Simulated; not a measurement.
# ScAlSi in the AlB2 type: electron–phonon coupling and resistivity

How good a conductor is ScAlSi in the AlB2 type when only phonons scatter, and how much computing does the answer need?

Program: an electronic-structure code. Level of theory: DFT PBE, scalar-relativistic, plane waves, PAW; PAW set soft_1. Results are calculated unless marked as measured.

The structure was built from a prototype and need not be the compound's stable phase.

### 1. Starting point

Symmetry: P-6m2, No. 187, hexagonal system. Conventional cell: a = 4.077 Å, b = 4.077 Å, c = 4.281 Å, α = 90.00°, β = 90.00°, γ = 120.00°. Nearest to Sc lie 6 Al at 3.18 Å and 6 Si at 3.18 Å. Al has 3 Si at 2.35 Å and 6 Sc at 3.18 Å nearest. Si has 3 Al at 2.35 Å and 6 Sc at 3.18 Å nearest. Farther neighbours are not listed.

### 2. Relaxing cell and atoms

The structure is brought to rest under this functional.

The input, input.yaml:

```yaml
crystal:
  lattice:
    - [4.07734, 0.0, 0.0]
    - [-2.03867, 3.53108, 0.0]
    - [0.0, 0.0, 4.28121]
  atoms:
    - { symbol: Sc, position: [0.0, 0.0, 0.0] }
    - { symbol: Al, position: [0.33333333, 0.66666667, 0.5] }
    - { symbol: Si, position: [0.66666667, 0.33333333, 0.5] }
kpoints:
  mp_grid: { grid: [9, 9, 8] }
hamiltonian:
  xc: pbe
  pseudopotentials: { kind: paw, paw: { folder: soft_1 } }
scf:
  occupations: { method: gaussian, width: 0.1 }
output:
  forces: true
  stress: true
  eigenvalues: true
relax:
  adjacent_minimum: "off"
  f_tol: 0.005
  max_steps: 80
  cell: { stress_tol: 0.05 }
```

Command:

```
$ dft run input.yaml --threads 4 --pin off --max-ram 12288MiB --backend cpu --events-out ev --progress --plain --runs-dir out
```

Numbers of over 12 decimals in the logs are rounded to 6 here.

The program printed:

```text
Engine: dft, aarch64-unknown-linux-gnu
Pseudopotentials: kind: paw
Pseudopotential: Sc, paw, valence charge 11, recommended cutoff 420 eV (normal), soft_1/Sc.paw
Pseudopotential: Al, paw, valence charge 3, recommended cutoff 420 eV (normal), soft_1/Al.paw
Pseudopotential: Si, paw, valence charge 4, recommended cutoff 420 eV (normal), soft_1/Si.paw
Functional definition: PBE
  parameter kappa = 0.804
  parameter beta = 0.066725
  exchange = pbe_x(kappa = kappa, mu = beta*pi^2/3)
  correlation = pbe_c(beta = beta)
Crystal: 3 atoms, lattice volume = 61.638 Å³
Basis set: ecut = 420 eV, 1203 PW (Γ), exchange–correlation on 60×60×60 points (8 copies of the dense FFT grid, shifted against one another)
Bands: 13, of which v1, the nominal top of the filled ones, is band 9 counted from 1 (8 counted from 0)
Symmetry: 12 space group operations
Space group: P-6m2 (ITA 187), of the structure as read, at distance tolerance 4.0e-5 Å
k-points: 60 of 648 (time reversal used)
Non-local potential: Sc, projectors of the file, l = 0: 3, l = 1: 2, l = 2: 3, l = 3: 1
Non-local potential: Al, projectors of the file, l = 0: 2, l = 1: 2, l = 2: 1
Non-local potential: Si, projectors of the file, l = 0: 2, l = 1: 2, l = 2: 1
PAW form: soft (Blöchl's): semilocal exchange-correlation on the pseudo side does not see the compensation charge
PAW one-centre angular grid: Sc, 590 points (default); XC on 64 Gauss nodes
PAW one-centre angular grid: Al, 110 points (default); XC on 64 Gauss nodes
PAW one-centre angular grid: Si, 110 points (default); XC on 64 Gauss nodes
Initial density: superposition of atomic densities (chi_scale 0.1, normalization cell, long waves kept (reshape's long-wave potential 0.00 eV rms))
Initial wavefunctions: pseudopotential atomic-orbital guess
Functional: x = pbe(κ = 0.804, μ = 0.219515), c = pbe(β = 0.066725)
SCF iter   1: F=—  HF=-3310.221923 eV  |F-HF|=—  |Δ(HF+E_count)|=         —  Δρ=2.73e-2  dr2=6.45e-1  ethr=3.10e-3  ⟨swp⟩=5.2  Hψ=4625  notcnv=0
preconditioner: auto → none  [metal: Δε(μ)=0.020 eV  Ē_g=5.979 eV  σ=0.100 eV  W_gap=0.11  n_scr=8 (ndim 8)  ℏωp=15.0 eV  f_vac=0.000  D(μ)=0.93/eV (n_scr^D=2)  sad-step TF]
SCF iter   2: F=—  HF=-3310.107479 eV  |F-HF|=—  |Δ(HF+E_count)|=   1.14e-1  Δρ=1.52e-2  dr2=1.44e-1  ethr=3.10e-3  ⟨swp⟩=2.0  Hψ=1487  notcnv=0
SCF iter   3: F=—  HF=-3310.075539 eV  |F-HF|=—  |Δ(HF+E_count)|=   3.19e-2  Δρ=3.40e-3  dr2=8.71e-3  ethr=8.00e-4  ⟨swp⟩=2.9  Hψ=1290  notcnv=0
SCF iter   4: F=—  HF=-3310.074308 eV  |F-HF|=—  |Δ(HF+E_count)|=   1.23e-3  Δρ=6.38e-4  dr2=2.92e-4  ethr=4.84e-5  ⟨swp⟩=3.0  Hψ=1540  notcnv=0
SCF iter   5: F=—  HF=-3310.074293 eV  |F-HF|=—  |Δ(HF+E_count)|=   1.47e-5  Δρ=1.27e-4  dr2=1.07e-5  ethr=1.62e-6  ⟨swp⟩=2.1  Hψ=1118  notcnv=0
SCF iter   6: F=—  HF=-3310.074274 eV  |F-HF|=—  |Δ(HF+E_count)|=   1.91e-5  Δρ=1.52e-5  dr2=1.65e-7  ethr=5.94e-8  ⟨swp⟩=2.0  Hψ=1060  notcnv=0
SCF iter   7: F=-3310.074274 eV  HF=-3310.074274 eV  |F-HF|=3.37e-10  |Δ(HF+E_count)|=   6.81e-9  Δρ=2.15e-6  dr2=1.84e-9  ethr=5.56e-10  ⟨swp⟩=5.0  Hψ=3512  notcnv=0
SCF 1 converged in 7 iterations: F = -3310.074274 eV  dr2 = 1.84e-9
  greatest PAW one-centre occupation: 0.998 electrons in one spin orbital (limit 2), on the Sc atom at site 0 (counted from 0), in its partial waves of l = 0
relax step   1: F+E_penalty+E_count = -3310.07427435 eV  Δ(F+E_penalty+E_count) = +0.000e0 eV  max|allowed force component| = 1.195e-17 eV/Å  Δτ_max = 0.0000 Å  P = -4.933 GPa  Ω = 61.638 Å³  (7 SCF iters, dr2 threshold 1.00e-7 eV, accepted)
Crystal: 3 atoms, lattice volume = 58.637 Å³
Basis set: ecut = 420 eV, 1177 PW (Γ), exchange–correlation on 60×60×60 points (8 copies of the dense FFT grid, shifted against one another)
Initial density: handed on by an earlier stage of this run
Initial wavefunctions: those handed on with the density
iter 1 solved again at ethr=4.10e-5 eV; its pass at ethr=3.10e-3 eV (dr2=7.38e-3 eV) is discarded
SCF iter   1: F=—  HF=-3310.286830 eV  |F-HF|=—  |Δ(HF+E_count)|=         —  Δρ=2.58e-3  dr2=7.52e-3  ethr=4.10e-5  ⟨swp⟩=1.0  Hψ=5507  notcnv=0
preconditioner: auto → none  [insulator: Δε(μ)=0.163 eV  Ē_g=5.804 eV  σ=0.100 eV  W_gap=0.70  n_scr=8 (ndim 8)  ℏωp=15.3 eV  f_vac=0.000  D(μ)=0.63/eV (n_scr^D=0)  ε∞_Penn≈8.0]
SCF iter   2: F=—  HF=-3310.284720 eV  |F-HF|=—  |Δ(HF+E_count)|=   2.11e-3  Δρ=8.13e-4  dr2=3.33e-4  ethr=4.10e-5  ⟨swp⟩=2.1  Hψ=961  notcnv=0
SCF iter   3: F=—  HF=-3310.284645 eV  |F-HF|=—  |Δ(HF+E_count)|=   7.50e-5  Δρ=2.31e-4  dr2=1.53e-5  ethr=1.85e-6  ⟨swp⟩=2.3  Hψ=1145  notcnv=0
SCF iter   4: F=—  HF=-3310.284661 eV  |F-HF|=—  |Δ(HF+E_count)|=   1.52e-5  Δρ=6.11e-5  dr2=1.01e-6  ethr=8.53e-8  ⟨swp⟩=2.7  Hψ=1070  notcnv=0
iter 5 did not close the SCF: its close was put off for the readings that it lacked (scf_convergence_deferred on its scf_iter line)
SCF iter   5: F=-3310.284661 eV  HF=-3310.284661 eV  |F-HF|=7.17e-9  |Δ(HF+E_count)|=   5.38e-7  Δρ=4.21e-6  dr2=1.57e-8  ethr=5.64e-9  ⟨swp⟩=2.1  Hψ=1020  notcnv=0
SCF iter   6: F=-3310.284661 eV  HF=-3310.284661 eV  |F-HF|=1.04e-10  |Δ(HF+E_count)|=   1.07e-9  Δρ=1.19e-6  dr2=4.90e-10  ethr=8.72e-11  ⟨swp⟩=1.9  Hψ=2266  notcnv=0
SCF 2 converged in 6 iterations: F = -3310.284661 eV  dr2 = 4.90e-10
relax step   2: F+E_penalty+E_count = -3310.28466112 eV  Δ(F+E_penalty+E_count) = -2.104e-1 eV  max|allowed force component| = 4.163e-17 eV/Å  Δτ_max = 0.0000 Å  P = -3.322 GPa  Ω = 58.637 Å³  energy of the carried Pulay correction = +2.183e-4 eV  (6 SCF iters, dr2 threshold 3.00e-7 eV, accepted)
Crystal: 3 atoms, lattice volume = 55.793 Å³
Basis set: ecut = 420 eV, 1117 PW (Γ), exchange–correlation on 60×60×60 points (8 copies of the dense FFT grid, shifted against one another)
iter 1 solved again at ethr=6.48e-5 eV; its pass at ethr=3.10e-3 eV (dr2=1.17e-2 eV) is discarded
SCF iter   1: F=—  HF=-3310.432382 eV  |F-HF|=—  |Δ(HF+E_count)|=         —  Δρ=3.16e-3  dr2=1.18e-2  ethr=6.48e-5  ⟨swp⟩=1.0  Hψ=5521  notcnv=0
preconditioner: auto → none  [metal: Δε(μ)=0.071 eV  Ē_g=5.992 eV  σ=0.100 eV  W_gap=0.38  n_scr=8 (ndim 8)  ℏωp=15.7 eV  f_vac=0.000  D(μ)=0.91/eV (n_scr^D=2)]
SCF iter   2: F=—  HF=-3310.429052 eV  |F-HF|=—  |Δ(HF+E_count)|=   3.33e-3  Δρ=8.54e-4  dr2=4.11e-4  ethr=6.48e-5  ⟨swp⟩=2.2  Hψ=967  notcnv=0
SCF iter   3: F=—  HF=-3310.428960 eV  |F-HF|=—  |Δ(HF+E_count)|=   9.26e-5  Δρ=2.37e-4  dr2=1.55e-5  ethr=2.28e-6  ⟨swp⟩=2.2  Hψ=1098  notcnv=0
SCF iter   4: F=—  HF=-3310.428971 eV  |F-HF|=—  |Δ(HF+E_count)|=   1.13e-5  Δρ=5.71e-5  dr2=8.65e-7  ethr=8.62e-8  ⟨swp⟩=2.7  Hψ=1073  notcnv=0
iter 5 did not close the SCF: its close was put off for the readings that it lacked (scf_convergence_deferred on its scf_iter line)
SCF iter   5: F=-3310.428972 eV  HF=-3310.428972 eV  |F-HF|=6.98e-9  |Δ(HF+E_count)|=   5.27e-7  Δρ=5.02e-6  dr2=1.89e-8  ethr=4.81e-9  ⟨swp⟩=2.3  Hψ=1076  notcnv=0
SCF iter   6: F=-3310.428972 eV  HF=-3310.428972 eV  |F-HF|=1.23e-11  |Δ(HF+E_count)|=  5.91e-11  Δρ=1.14e-6  dr2=4.72e-10  ethr=1.05e-10  ⟨swp⟩=2.0  Hψ=2290  notcnv=0
the search or the solves at the SCF's close seem to have found levels that the self-consistency loop had missed (the run counts 1). By its estimate they hold under 1e-12 electrons; where the run keeps them, the occupations were computed again with them
SCF 3 converged in 6 iterations: F = -3310.428972 eV  dr2 = 4.72e-10
relax step   3: F+E_penalty+E_count = -3310.42897171 eV  Δ(F+E_penalty+E_count) = -1.443e-1 eV  max|allowed force component| = 8.404e-17 eV/Å  Δτ_max = 0.0000 Å  P = -1.309 GPa  Ω = 55.793 Å³  energy of the carried Pulay correction = +4.354e-4 eV  (6 SCF iters, dr2 threshold 3.00e-7 eV, accepted)
[...]
relax step   4: F+E_penalty+E_count = -3310.48926063 eV  Δ(F+E_penalty+E_count) = -6.029e-2 eV  max|allowed force component| = 6.515e-17 eV/Å  Δτ_max = 0.0000 Å  P = +0.396 GPa  Ω = 53.481 Å³  energy of the carried Pulay correction = +6.213e-4 eV  (6 SCF iters, dr2 threshold 3.00e-7 eV, accepted)
[...]
relax step   5: F+E_penalty+E_count = -3310.48962727 eV  Δ(F+E_penalty+E_count) = -3.666e-4 eV  max|allowed force component| = 4.934e-17 eV/Å  Δτ_max = 0.0000 Å  P = +0.047 GPa  Ω = 53.629 Å³  energy of the carried Pulay correction = +6.099e-4 eV  (6 SCF iters, dr2 threshold 3.00e-7 eV, accepted)
[...]
relax step   6: F+E_penalty+E_count = -3310.48962922 eV  Δ(F+E_penalty+E_count) = -1.951e-6 eV  max|allowed force component| = 5.320e-17 eV/Å  Δτ_max = 0.0000 Å  P = -0.002 GPa  Ω = 53.656 Å³  energy of the carried Pulay correction = +6.078e-4 eV  (7 SCF iters, dr2 threshold 8.82e-9 eV, accepted)
Basis set: ecut = 420 eV, 1021 PW (Γ), exchange–correlation on 60×60×50 points (8 copies of the dense FFT grid, shifted against one another)
Initial wavefunctions: pseudopotential atomic-orbital guess (no wavefunctions were taken with the density)
iter 1 solved again at ethr=2.34e-8 eV; its pass at ethr=3.10e-3 eV (dr2=4.21e-6 eV) is discarded
SCF iter   1: F=—  HF=-3310.489353 eV  |F-HF|=—  |Δ(HF+E_count)|=         —  Δρ=4.74e-5  dr2=1.11e-7  ethr=2.34e-8  ⟨swp⟩=3.3  Hψ=7059  notcnv=0
SCF iter   2: F=—  HF=-3310.489358 eV  |F-HF|=—  |Δ(HF+E_count)|=   4.85e-6  Δρ=2.38e-5  dr2=2.87e-8  ethr=6.16e-10  ⟨swp⟩=2.0  Hψ=1214  notcnv=0
SCF iter   3: F=—  HF=-3310.489359 eV  |F-HF|=—  |Δ(HF+E_count)|=   3.18e-7  Δρ=1.26e-6  dr2=9.68e-10  ethr=1.59e-10  ⟨swp⟩=2.1  Hψ=1246  notcnv=0
SCF iter   4: F=—  HF=-3310.489359 eV  |F-HF|=—  |Δ(HF+E_count)|=  9.00e-11  Δρ=4.34e-7  dr2=3.60e-11  ethr=5.38e-12  ⟨swp⟩=2.0  Hψ=1058  notcnv=0
iter 5 did not close the SCF: its close was put off for the readings that it lacked (scf_convergence_deferred on its scf_iter line)
SCF iter   5: F=-3310.489359 eV  HF=-3310.489359 eV  |F-HF|=0.00e0  |Δ(HF+E_count)|=  6.91e-11  Δρ=7.49e-8  dr2=2.77e-12  ethr=1.00e-12  ⟨swp⟩=1.0  Hψ=780  notcnv=0
SCF iter   6: F=-3310.489359 eV  HF=-3310.489359 eV  |F-HF|=9.09e-13  |Δ(HF+E_count)|=  1.82e-12  Δρ=2.28e-8  dr2=3.02e-13  ethr=1.00e-12  ⟨swp⟩=3.3  Hψ=2848  notcnv=0
SCF 7 converged in 6 iterations: F = -3310.489359 eV  dr2 = 3.02e-13
relax step   7: F+E_penalty+E_count = -3310.48935855 eV  Δ(F+E_penalty+E_count) = +2.707e-4 eV  max|allowed force component| = 4.703e-17 eV/Å  Δτ_max = 0.0000 Å  P = -0.005 GPa  Ω = 53.656 Å³  stress off target by 1.34e-2 GPa  SCF on the basis re-selected at this cell (its energy is not comparable with the rows above)  (6 SCF iters)
basis re-selected at this cell: Δ(F+E_penalty+E_count) = +2.707e-4 eV, ΔP = -0.003 GPa vs the last step (what re-selecting the basis moved, of the pressure what is left beyond the Pulay correction that the steps carried, after the strain that the cell walked since its last selection, with what the two solves' SCF thresholds leave and, on support functions, any second-order correction that the steps lacked; it is no measure of the basis error at this ecutwfc). The dense FFT grid was sized anew with the basis: this SCF ran on 30×30×25 points, the steps before it on 30×30×30, so part of this shift can come from that change (see relax.cell in the input reference). [rest of the remark cut]
SCF converged after 6 iterations
Free energy (F): -3310.489359 eV
Harris-Foulkes:  -3310.489359 eV  (|F-HF|=9.09e-13)
Internal energy: -3310.485367 eV  (E = F + TS)
E sigma→0 (E₀):  -3310.487363 eV
Entropy (-TS):   -0.003992 eV (-1.331 meV/atom)
Fermi energy:    9.627289 eV
--- Per-component energies (eV) ---
  E_band       = -139.646764
  E_kinetic    = 273.191874
  E_local      = -945.158379  (includes V_loc(G=0)·N_el)
  E_nonlocal   = 175.574792
  E_hartree    = 359.751944
  E_xc         = -181.191562
  E_vxc        = -184.073583  (∫ρ·V_xc dr)
  E_paw        = -1972.261408  (= ΣΔE_a)
  E_vpaw       = -178.685458  (= ΣTr[D̂ρ^β])
  E_aug_tail   = 0.000085  (compensation charges beyond the density's cutoff)
  E_ewald      = -1020.392712
  E_smearing   = -0.003992  (= −TS)
  E_closure    = -0.000000  (closes the sum)
  Σ components = -3310.489359   (vs F -3310.489359, Δ=0.00e0)
--- Forces (eV/Å), atoms counted from 1 ---
  atom   1  Sc     0.00000000    -0.00000000     0.00000000
  atom   2  Al     0.00000000    -0.00000000     0.00000000
  atom   3  Si    -0.00000000    -0.00000000     0.00000000
  max |Σ_I F_I| component: 4.86e-17 eV/Å
--- Stress (GPa, compression-positive) ---
       -0.000788       0.000000       0.000000
        0.000000      -0.000788       0.000000
        0.000000       0.000000      -0.013450
  P = ⅓ Tr σ = -0.0050 GPa (-0.050 kbar)
--- Band table (eV; the first three rows and the last of 60) ---
  k-point 0: bands = [... 5 lower, 7.0685, 7.0685, 8.8167, 9.2150, 10.0115, 11.0225, 11.0225, 11.4585]
  k-point 1: bands = [... 5 lower, 7.1930, 7.1930, 7.4638, 10.0006, 10.2370, 10.2370, 10.3408, 12.3234]
  k-point 2: bands = [... 5 lower, 5.8429, 7.5444, 7.5444, 9.5312, 9.5312, 10.6320, 11.1314, 11.7708]
  k-point 59: bands = [... 5 lower, 3.4037, 5.4638, 6.4607, 7.3372, 10.5314, 11.7649, 12.3268, 12.3804]
--- Relaxed structure (6 steps of the walk, 6 accepted, 1 SCFs on fresh bases) ---
  F+E_penalty+E_count = -3310.48935855 eV   max|allowed force component| = 4.703e-17 eV/Å   (the final SCF, on the basis selected at the relaxed cell)
  cell:  # Å, volume = 53.6562 Å³
    - [4.118753, 0.0, 0.0]
    - [-2.059376, 3.566945, 0.0]
    - [0.0, 0.0, 3.652230]
  atoms:
    - { symbol: Sc, position: [0, 0, 0.0] }
    - { symbol: Al, position: [0.333333, 0.666667, 0.5] }
    - { symbol: Si, position: [0.666667, 0.333333, 0.5] }
```

It took 12 s on 4 threads of Arm Neoverse V1, shared host; peak memory 0.42 GiB.

Relaxation path:

```tsv
step	energy less that of the first step (eV)	largest force component (eV/Å)	pressure (GPa)	volume (Å³)
1	0.0000	0.0000	-4.93	61.64
2	-0.2104	0.0000	-3.32	58.64
3	-0.3547	0.0000	-1.31	55.79
4	-0.4150	0.0000	0.40	53.48
5	-0.4154	0.0000	0.05	53.63
6	-0.4154	0.0000	0.00	53.66
7*	-0.4151	0.0000	-0.01	53.66
```

Relaxation steps marked * repeat the geometry before them on a plane-wave basis chosen anew for their cell, so energy and pressure can jump there.

Forces are held to the 12 operations that the run works with; a distortion that breaks them can't arise in this run.

```tsv
cell as run	before	after	change
a (Å)	4.077	4.119	+1.0 %
b (Å)	4.077	4.119	+1.0 %
c (Å)	4.281	3.652	-14.7 %
volume (Å³/atom)	20.55	17.89	-12.9 %
```

Final coordinates:

```xyz
3
Lattice="4.1188 0.0000 0.0000 -2.0594 3.5669 0.0000 0.0000 0.0000 3.6522" Properties=species:S:1:pos:R:3 pbc="T T T"
Sc    0.0000    0.0000    0.0000
Al    0.0000    2.3780    1.8261
Si    2.0594    1.1890    1.8261
```

Numbers from this step:

```yaml
pressure: -0.005009 GPa
volume_per_atom: 17.89 Å³/atom
metallic_on_mesh: yes
gap_on_the_k_mesh: 0 eV
```

The largest force is now zero by symmetry and the largest stress component 0.013 GPa.

### 3. Relaxation

The cell moved far, so the relaxation is started again from the new cell to confirm it.

input.yaml, the sections that differ from step 2:

```yaml
crystal:
  lattice:
    - [4.1187529769, 0.0, 0.0]
    - [-2.0593764885, 3.5669447099, 0.0]
    - [0.0, 0.0, 3.6522295144]
  atoms:
    - { symbol: Sc, position: [0.0, 0.0, 0.0] }
    - { symbol: Al, position: [0.3333333333, 0.6666666667, 0.5] }
    - { symbol: Si, position: [0.6666666667, 0.3333333333, 0.5] }
# kpoints, hamiltonian, scf, output, relax: as in step 2
```

The program printed:

```text
[the first part of the log is left out]
  E_vxc        = -184.073583  (∫ρ·V_xc dr)
  E_paw        = -1972.261410  (= ΣΔE_a)
  E_vpaw       = -178.685460  (= ΣTr[D̂ρ^β])
  E_aug_tail   = 0.000085  (compensation charges beyond the density's cutoff)
  E_ewald      = -1020.392712
  E_smearing   = -0.003992  (= −TS)
  E_closure    = 0.000000  (closes the sum)
  Σ components = -3310.489359   (vs F -3310.489359, Δ=0.00e0)
[...]
--- Stress (GPa, compression-positive) ---
       -0.000787      -0.000000       0.000000
       -0.000000      -0.000787       0.000000
        0.000000       0.000000      -0.013451
  P = ⅓ Tr σ = -0.0050 GPa (-0.050 kbar)
--- Band table (eV; the first three rows and the last of 60) ---
[...]
--- Relaxed structure (1 steps of the walk, 1 accepted, 1 SCFs on fresh bases) ---
[...]
cell:  # Å, volume = 53.6562 Å³
    - [4.118753, 2.886736659154032e-11, 0.0]
    - [-2.059376, 3.566945, 0.0]
    - [0.0, 0.0, 3.6522295144]
  atoms:
    - { symbol: Sc, position: [0.0, 0.0, 0.0] }
    - { symbol: Al, position: [0.333333, 0.666667, 0.5] }
    - { symbol: Si, position: [0.666667, 0.333333, 0.5] }
```

Run time: 3.4 s. Hardware: 4 threads; peak memory 0.4 GiB.

Little changed from the start: no atom moved by 0.005 Å and no cell edge by 0.1 %.

The largest force is now zero by symmetry and the largest stress component 0.013 GPa.

### 4. Relaxing tightly for phonons

No force is left; the cell is relaxed once more with another smearing and tight thresholds.

input.yaml, as its differences from that of step 3:

```diff
@@ -15,3 +15,3 @@
 scf:
-  occupations: { method: gaussian, width: 0.1 }
+  occupations: { method: methfessel_paxton, width: 0.2 }
 output:
@@ -22,4 +22,4 @@
   adjacent_minimum: "off"
-  f_tol: 0.005
-  max_steps: 80
-  cell: { stress_tol: 0.05 }
+  f_tol: 0.001
+  max_steps: 60
+  cell: { stress_tol: 0.01 }
```

The program printed:

```text
[the first part of the log is left out]
  E_vxc        = -184.082843  (∫ρ·V_xc dr)
  E_paw        = -1972.263085  (= ΣΔE_a)
  E_vpaw       = -178.687168  (= ΣTr[D̂ρ^β])
  E_aug_tail   = 0.000085  (compensation charges beyond the density's cutoff)
  E_ewald      = -1020.524986
  E_smearing   = 0.000454  (= −TS)
  E_closure    = 0.000000  (closes the sum)
  Σ components = -3310.487784   (vs F -3310.487784, Δ=0.00e0)
[...]
--- Stress (GPa, compression-positive) ---
        0.001453       0.000000       0.000000
        0.000000       0.001453       0.000000
        0.000000       0.000000      -0.000296
  P = ⅓ Tr σ = 0.0009 GPa (0.009 kbar)
--- Band table (eV; the first three rows and the last of 60) ---
[...]
--- Relaxed structure (3 steps of the walk, 3 accepted, 1 SCFs on fresh bases) ---
[...]
cell:  # Å, volume = 53.6349 Å³
    - [4.118443, 2.886519465763638e-11, 0.0]
    - [-2.059222, 3.566676, 0.0]
    - [0.0, 0.0, 3.651330]
  atoms:
    - { symbol: Sc, position: [0, 0, 0.0] }
    - { symbol: Al, position: [0.333333, 0.666667, 0.5] }
    - { symbol: Si, position: [0.666667, 0.333333, 0.5] }
```

Elapsed: 5.7 s, on 4 threads; peak memory 0.41 GiB; 21 s of CPU time.

Little changed from the start: no atom moved by 0.005 Å and no cell edge by 0.1 %.

Numbers from this step:

```yaml
pressure: 8.70e-4 GPa
volume_per_atom: 17.88 Å³/atom
```

The largest force is now zero by symmetry and the largest stress component 0.0015 GPa, small enough for phonons.

(Continued in part 2 of 3.)

[Logs are printed without paths, hosts, clocks, repeated set-up lines and the standing remarks that a program may print on its own settings, such as how far it seeks lower states.]

[Hosts, paths, dates, database ids (printed as entryN), source tags and the programs' standing remarks are cut or masked in the printed files.]
